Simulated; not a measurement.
# GaAs (honeycomb monolayer): the gap up the ladder of methods

Wanted: a ladder of band gaps for GaAs (honeycomb monolayer), cheapest first.

Calculated with an electronic-structure code; density functionals, hybrids and G0W0, plane waves, PAW.

## Step 1: Starting point

The cell holds 2 atoms: 1 Ga and 1 As. Its edges and angles: a = 4.043 Å, b = 4.043 Å, c = 24.400 Å, α = 90.0°, β = 90.0°, γ = 120.0°. Vacuum lies along c.

As a file:

```cif
data_structure
_symmetry_space_group_name_H-M 'P 1'
_symmetry_Int_Tables_number 1
_cell_length_a 4.0435
_cell_length_b 4.0435
_cell_length_c 24.4000
_cell_angle_alpha 90.000
_cell_angle_beta 90.000
_cell_angle_gamma 120.000
_cell_volume 345.48
loop_
_atom_site_label
_atom_site_type_symbol
_atom_site_fract_x
_atom_site_fract_y
_atom_site_fract_z
_atom_site_occupancy
Ga1 Ga 0.33333 0.66667 0.48807 1
As2 As 0.66667 0.33333 0.51193 1
```

The structure was relaxed with PBE. The runs that relaxed it are not among those shown. The Coulomb interaction is cut off across the vacuum.

## Step 2: PBE on the 6×6×1 mesh

The cheap functional maps the bands first; the places of the edges decide which points the dearer methods must see.

This step: DFT, PBE, plane waves, PAW; PAW set soft_1.

Contents of input.yaml:

```yaml
crystal:
  lattice:
    - [4.0434596899, 0.0, 0.0]
    - [-2.021729845, 3.5017388106, 0.0]
    - [0.0, 0.0, 24.4]
  atoms:
    - { symbol: Ga, position: [0.3333333333, 0.6666666667, 0.4880720305] }
    - { symbol: As, position: [0.6666666667, 0.3333333333, 0.5119279695] }
  periodic: [true, true, false]
kpoints:
  mp_grid: { grid: [6, 6, 1] }
  band_path:
    path:
      - [0, 0, 0]
      - [0.5, 0, 0]
      - [0.3333333333333, 0.3333333333333, 0]
      - [0, 0, 0]
    npoints: 10
hamiltonian:
  xc: pbe
  pseudopotentials: { kind: paw, paw: { folder: soft_1 } }
scf:
  occupations: { method: fermi_dirac, width: 0.02 }
  n_extra_bands: 4
output:
  eigenvalues: true
  write_density: true
  write_potential: true
  elf: true
  volumetric_format: npy
```

Started as:

```bash
$ dft run input.yaml --threads 4 --pin off --max-ram 17510MiB --backend cpu --events-out ev --progress --plain --runs-dir out
```

Numbers of over 12 decimals in the logs are rounded to 6 here.

The program printed:

```text
scf.n_extra_bands = 4 over 14 filled bands (N_el = 28.0): the run solves 18 bands
Engine: dft, aarch64-unknown-linux-gnu
Pseudopotentials: kind: paw
Pseudopotential: Ga, paw, valence charge 13, recommended cutoff 420 eV (normal), soft_1/Ga.paw
Pseudopotential: As, paw, valence charge 15, recommended cutoff 420 eV (normal), soft_1/As.paw
Functional definition: PBE
  parameter kappa = 0.804
  parameter beta = 0.066725
  exchange = pbe_x(kappa = kappa, mu = beta*pi^2/3)
  correlation = pbe_c(beta = beta)
Crystal: 2 atoms, lattice volume = 345.483 Å³
Basis set: ecut = 420 eV, 6789 PW (Γ)
Bands: 18, of which v1, the nominal top of the filled ones, is band 14 counted from 1 (13 counted from 0)
Symmetry: 6 space group operations
Space group: P3m1 (ITA 156), of the structure as read, at distance tolerance 7.0e-5 Å
k-points: 7 of 36 (time reversal used)
Non-local potential: Ga, projectors of the file, l = 0: 2, l = 1: 2, l = 2: 3, l = 3: 1
Non-local potential: As, projectors of the file, l = 0: 2, l = 1: 2, l = 2: 3, l = 3: 1
PAW form: soft (Blöchl's): semilocal exchange-correlation on the pseudo side does not see the compensation charge
PAW one-centre angular grid: Ga, 590 points (default); XC on 64 Gauss nodes
PAW one-centre angular grid: As, 590 points (default); XC on 64 Gauss nodes
Initial density: superposition of atomic densities (neutral atoms: chi_scale 0, normalization atom)
Initial wavefunctions: pseudopotential atomic-orbital guess
Functional: x = pbe(κ = 0.804, μ = 0.219515), c = pbe(β = 0.066725)
SCF iter   1: F=—  HF=-8639.341110 eV  |F-HF|=—  |Δ(HF+E_count)|=         —  Δρ=1.44e-2  dr2=1.22e0  ethr=3.10e-3  ⟨swp⟩=9.4  Hψ=839  notcnv=0
preconditioner: auto → Resta (q_TF=auto, 1.795 Å⁻¹)  ε∞=1.4  [insulator: Δε(μ)=1.228 eV  Ē_g=14.256 eV  σ=0.020 eV  W_gap=1.00  n_scr=18 (ndim 8)  ℏωp=8.5 eV  f_vac=0.789  D(μ)=0.00/eV (n_scr^D=0)  ε∞_Penn≈1.4  vacuum switching on, ρ_ref=1.5e-2 e/Å³]
SCF iter   2: F=—  HF=-8639.139821 eV  |F-HF|=—  |Δ(HF+E_count)|=   2.01e-1  Δρ=7.63e-3  dr2=5.01e-1  ethr=3.10e-3  ⟨swp⟩=4.6  Hψ=320  notcnv=0
SCF iter   3: F=—  HF=-8639.068646 eV  |F-HF|=—  |Δ(HF+E_count)|=   7.12e-2  Δρ=4.48e-3  dr2=1.23e-1  ethr=1.79e-3  ⟨swp⟩=4.1  Hψ=392  notcnv=0
SCF iter   4: F=—  HF=-8639.053764 eV  |F-HF|=—  |Δ(HF+E_count)|=   1.49e-2  Δρ=1.99e-3  dr2=1.85e-2  ethr=4.40e-4  ⟨swp⟩=3.4  Hψ=258  notcnv=0
SCF iter   5: F=—  HF=-8639.050138 eV  |F-HF|=—  |Δ(HF+E_count)|=   3.63e-3  Δρ=5.93e-4  dr2=9.76e-4  ethr=6.60e-5  ⟨swp⟩=3.4  Hψ=241  notcnv=0
SCF iter   6: F=—  HF=-8639.050259 eV  |F-HF|=—  |Δ(HF+E_count)|=   1.21e-4  Δρ=1.18e-4  dr2=2.69e-5  ethr=3.49e-6  ⟨swp⟩=3.1  Hψ=282  notcnv=0
SCF iter   7: F=—  HF=-8639.050279 eV  |F-HF|=—  |Δ(HF+E_count)|=   1.91e-5  Δρ=4.70e-5  dr2=4.23e-6  ethr=9.62e-8  ⟨swp⟩=2.0  Hψ=223  notcnv=0
SCF iter   8: F=—  HF=-8639.050282 eV  |F-HF|=—  |Δ(HF+E_count)|=   3.37e-6  Δρ=7.91e-6  dr2=1.62e-7  ethr=1.51e-8  ⟨swp⟩=2.7  Hψ=198  notcnv=0
SCF iter   9: F=-8639.050282 eV  HF=-8639.050282 eV  |F-HF|=1.86e-8  |Δ(HF+E_count)|=   4.51e-8  Δρ=1.98e-6  dr2=1.14e-8  ethr=3.57e-10  ⟨swp⟩=8.6  Hψ=636  notcnv=0
SCF 1 converged in 9 iterations: F = -8639.050282 eV  dr2 = 1.14e-8
[...]
NSCF: frozen V_eff on 31 k-points
WARN: The output density's exchange-correlation potential varies sharply where the density is thin. Do not read a vacuum level from v_tot or v_xc, or from such a field of the output density. On a cell that repeats whose density bears no net charge and no dipole along the vacuum's axis use v_es (v_loc + v_h of the components); under efield.dipole_correction with no amplitude use v_es + v_field, which holds any externa [...]
SCF converged after 9 iterations
Free energy (F): -8639.050282 eV
Harris-Foulkes:  -8639.050282 eV  (|F-HF|=1.86e-8)
Internal energy: -8639.050282 eV  (E = F + TS)
E sigma→0 (E₀):  -8639.050282 eV
Fermi energy:    -4.609995 eV
--- Per-component energies (eV) ---
  E_band       = -668.097660
  E_kinetic    = 207.257155
  E_local      = -30884.700082  (includes V_loc(G=0)·N_el)
  E_nonlocal   = -487.876321
  E_hartree    = 15569.974723
  E_xc         = -132.546274
  E_vxc        = -127.920792  (∫ρ·V_xc dr)
  E_paw        = -4002.442606  (= ΣΔE_a)
  E_vpaw       = -514.800933  (= ΣTr[D̂ρ^β])
  E_aug_tail   = -0.000215  (compensation charges beyond the density's cutoff)
  E_ewald      = 11091.283338
  E_smearing   = -0.000000  (= −TS)
  E_closure    = -0.000000  (closes the sum)
  Σ components = -8639.050282   (vs F -8639.050282, Δ=0.00e0)
--- Band table (eV; the first three rows and the last of 7) ---
  k-point 0: bands = [... 10 lower, -16.2669, -7.6551, -5.2973, -5.2973, -4.0555, -1.7758 (-1.7758°), -0.2220, -0.1556]
  k-point 1: bands = [... 10 lower, -16.0136, -8.1129, -6.6628, -5.7498, -2.6767, -1.5716 (-1.5716°), -0.2182, 0.1213]
  k-point 2: bands = [... 10 lower, -15.3527, -10.0414, -6.4218, -6.2425, -2.9235, -1.9825, 0.2693, 1.1022]
  k-point 6: bands = [... 10 lower, -14.6042, -11.0866, -8.2996, -5.1784, -3.3600, 0.2690, 1.3041, 1.9688]
  ° read free of the cell's end (the report's vacuum.weakly_bound_levels)
```

Run time: 3.4 s. Hardware: 4 threads of Arm Neoverse V1, shared host; peak memory 0.55 GiB; 13 s of CPU time.

Numbers from this step:

```
filled bands                    : 14
gap                             : 1.123 eV
valence top at                  : K
conduction bottom at            : Γ
least direct gap                : 1.242 eV
cell height                     : 24.4 Å
thickness between outer atoms   : 0.5821 Å
ionisation potential (top face) : 5.556 eV
electron affinity (top face)    : 4.433 eV
```

The gap is indirect, with the least direct gap 0.12 eV higher.

## Step 3: PBE+SOC on the 6×6×1 mesh

The many-body steps leave out spin-orbit coupling, so its effect is taken from a two-component run, with twice the bands.

This step: DFT, PBE with spin-orbit coupling, plane waves, PAW; PAW set soft_1.

input.yaml, the sections that differ from step 2:

```yaml
hamiltonian:
  xc: pbe
  pseudopotentials: { kind: paw_fr, paw: { folder: soft_1 } }
scf:
  occupations: { method: fermi_dirac, width: 0.02 }
  n_extra_bands: 8
magnetization:
  noncollinear: true
  spin_orbit: true
output:
  eigenvalues: true
# crystal, kpoints: as in step 2
```

The program printed:

```text
[...]
non-collinear run that drives no moment, with spin-orbit: no starting moment large enough to seed its density (crystal.atoms[].spin), no starting occupations that ask for one, no magnetisation constraint and no magnetic field, so the semilocal B_xc is pinned to zero
Crystal: 2 atoms, lattice volume = 345.483 Å³
Basis set: ecut = 420 eV, 6789 PW (Γ)
Bands: 36, of which v1, the nominal top of the filled ones, is band 28 counted from 1 (27 counted from 0)
Symmetry: 6 space group operations + 6 with time reversal
[...]
k-points: 7 of 36 (time reversal used)
Projection manifold: j_resolved (fully-relativistic pseudo-atomic orbitals)
[...]
SCF iter   1: F=—  HF=-8639.548376 eV  |F-HF|=—  |Δ(HF+E_count)|=         —  Δρ=1.44e-2  dr2=1.22e0  dr2_m=0.00e0 (ungated)  ethr=3.10e-3  |M|=0.00e0 ∫|m|=0.00e0 μB  |m|>n=0.0e0 m-floor=0.0e0 τ_xc=0.0e0  β_m=0.30  ⟨swp⟩=13.6  Hψ=1755  notcnv=0
[...]
SCF converged after 9 iterations
Magnetization: |M| = 0.0000 μB,  M = (+0.0000, +0.0000, +0.0000) μB
Absolute magnetization: 0.0000 μB (∫|m|)
  site 0: m = (+0.0000, +0.0000, +0.0000) μB, |m| = 0.0000 μB  (R = 0.99 Å)
  site 1: m = (+0.0000, +0.0000, +0.0000) μB, |m| = 0.0000 μB  (R = 0.99 Å)
Free energy (F): -8639.258001 eV
[...]
Internal energy: -8639.258001 eV  (E = F + TS)
E sigma→0 (E₀):  -8639.258001 eV
Fermi energy:    -4.606276 eV
[...]
--- Band table (eV; the first three rows and the last of 7) ---
  k-point 0: bands = [... 24 lower, -5.4087, -5.4087, -5.1917, -5.1917, -4.0529, -4.0529, -1.7742 (-1.7742°), -1.7742 (-1.7742°), ... 4 higher]
  k-point 1: bands = [... 24 lower, -6.7118, -6.6253, -5.7524, -5.7450, -2.7211, -2.6321, -1.5835 (-1.5835°), -1.5589 (-1.5589°), ... 4 higher]
  k-point 2: bands = [... 24 lower, -6.4491, -6.4302, -6.2369, -6.2207, -2.9466, -2.9002, -1.9828, -1.9815, ... 4 higher]
  k-point 6: bands = [... 24 lower, -8.3346, -8.2701, -5.1863, -5.1723, -3.3778, -3.3441, 0.2644, 0.2746, ... 4 higher]
  ° read free of the cell's end (the report's vacuum.weakly_bound_levels)
```

The job ended after 19 s (4 threads; peak memory 1.3 GiB).

This step gave:

```
filled bands                    : 28
gap                             : 1.119 eV
valence top at                  : K
conduction bottom at            : Γ
least direct gap                : 1.139 eV
cell height                     : 24.4 Å
thickness between outer atoms   : 0.5821 Å
ionisation potential (top face) : 5.549 eV
electron affinity (top face)    : 4.430 eV
```

The gap is that of PBE.

## Step 4: HSE06 on the 3×3×1 mesh

HSE06 mixes in a quarter of exact exchange at short range. Exchange couples all pairs of k points, which makes a full band path dear, so levels are read on the mesh and at chosen points.

This step: DFT, HSE06, plane waves, PAW; PAW set soft_1.

Contents of input.yaml:

```yaml
crystal:
  lattice:
    - [4.0434596899, 0.0, 0.0]
    - [-2.021729845, 3.5017388106, 0.0]
    - [0.0, 0.0, 24.4]
  atoms:
    - { symbol: Ga, position: [0.3333333333, 0.6666666667, 0.4880720305] }
    - { symbol: As, position: [0.6666666667, 0.3333333333, 0.5119279695] }
  periodic: [true, true, false]
kpoints:
  mp_grid: { grid: [3, 3, 1] }
  band_path:
    path: [[0.0, 0.0, 0.0], [0.5, 0.0, 0.0], [0.3333333333, 0.3333333333, 0.0]]
    npoints: 1
hamiltonian:
  xc: hse06
  pseudopotentials: { kind: paw, paw: { folder: soft_1 } }
scf:
  occupations: { method: fixed }
  n_extra_bands: 4
  convergence: { dr2_threshold: 1.0e-10 }
output:
  eigenvalues: true
  write_density: true
  write_potential: true
  elf: true
  volumetric_format: npy
```

The program printed:

```text
[...]
davidson cushion auto → on  (no smearing: the cushion is to keep the highest requested band from converging to the state above it; pin scf.eigensolver.cushion to override)
Crystal: 2 atoms, lattice volume = 345.483 Å³
Basis set: ecut = 420 eV, 6789 PW (Γ)
Bands: 18, of which v1, the nominal top of the filled ones, is band 14 counted from 1 (13 counted from 0)
Symmetry: 6 space group operations
[...]
k-points: 3 of 9 (time reversal used)
[...]
Internal energy: -8640.389100 eV  (E = F + TS)
E sigma→0 (E₀):  -8640.389100 eV
Fermi energy:    -5.506356 eV
[...]
--- Band table (eV) ---
  k-point 0: bands = [... 10 lower, -17.7021, -8.2009, -5.7308, -5.7308, -3.5235, -1.5897, -0.1935, 0.3198]
  k-point 1: bands = [... 10 lower, -16.6817, -10.7625, -6.9309, -6.6537, -2.5273, -1.6288, 0.4203, 1.1866]
  k-point 2: bands = [... 10 lower, -15.8425, -11.9401, -8.9150, -5.5064, -3.0626, 0.5375, 2.0309, 2.2865]
  the weakly bound empty levels are not read free of the cell's end (exact_exchange)
[key lines of the parts left out:]
Free energy (F): -8640.389100 eV
```

Elapsed: 22 s, on 4 threads; peak memory 0.96 GiB; 76 s of CPU time.

Numbers from this step:

```yaml
gap: 1.983 eV
valence_top_at: K
conduction_bottom_at: Γ
least_direct_gap: 2.207 eV
ionisation_potential_top_face: 5.966 eV
electron_affinity_top_face: 3.983 eV
```

The gap stands +0.86 eV against PBE.

## Step 5: PBE0 on the 3×3×1 mesh

PBE0 differs from HSE06 by long-range exchange, so the pair shows what that tail is worth.

This step: DFT, PBE0, plane waves, PAW; PAW set soft_1.

input.yaml, the sections that differ from step 4:

```yaml
hamiltonian:
  xc: pbe0
  pseudopotentials: { kind: paw, paw: { folder: soft_1 } }
scf:
  occupations: { method: fixed }
  n_extra_bands: 4
output:
  eigenvalues: true
# crystal, kpoints: as in step 4
```

The program printed:

```text
[...]
Crystal: 2 atoms, lattice volume = 345.483 Å³
Basis set: ecut = 420 eV, 6789 PW (Γ)
Bands: 18, of which v1, the nominal top of the filled ones, is band 14 counted from 1 (13 counted from 0)
Symmetry: 6 space group operations
[...]
k-points: 3 of 9 (time reversal used)
[...]
Internal energy: -8640.385493 eV  (E = F + TS)
E sigma→0 (E₀):  -8640.385493 eV
Fermi energy:    -5.860801 eV
[...]
--- Band table (eV) ---
  k-point 0: bands = [... 10 lower, -18.1366, -8.6261, -6.0967, -6.0967, -3.1819, -1.2761, -0.0822, 0.4657]
  k-point 1: bands = [... 10 lower, -17.1133, -11.1765, -7.3077, -7.0337, -2.1790, -1.2790, 0.6832, 1.3460]
  k-point 2: bands = [... 10 lower, -16.2711, -12.3682, -9.3041, -5.8608, -2.7278, 0.8878, 2.4095, 2.6142]
  the weakly bound empty levels are not read free of the cell's end (exact_exchange)
[key lines of the parts left out:]
Free energy (F): -8640.385493 eV
```

The job ended after 21 s (4 threads; peak memory 0.97 GiB; 73 s of CPU time).

Numbers from this step:

* gap: 2.679 eV
* valence top at: K
* conduction bottom at: Γ
* least direct gap: 2.915 eV
* ionisation potential (top face): 6.322 eV
* electron affinity (top face): 3.643 eV

The gap stands +1.56 eV against PBE.

(Continued in part 2 of 2.)

[Paths, hosts, dates, memory and timing lines, banners, echoed tables and standing remarks are left out of the program output.]

[Logs are printed without paths, hosts, clocks, repeated set-up lines and the standing remarks that a program may print on its own settings, such as how far it seeks lower states.]

[Runs of the session that timed out or met a known fault of the program may be left out.]

[Cells called generated may have been cut or substituted from an entry of the Crystallography Open Database or the Materials Project.]

[Hosts, paths, dates, database ids (printed as entryN), source tags and the programs' standing remarks are cut or masked in the printed files.]
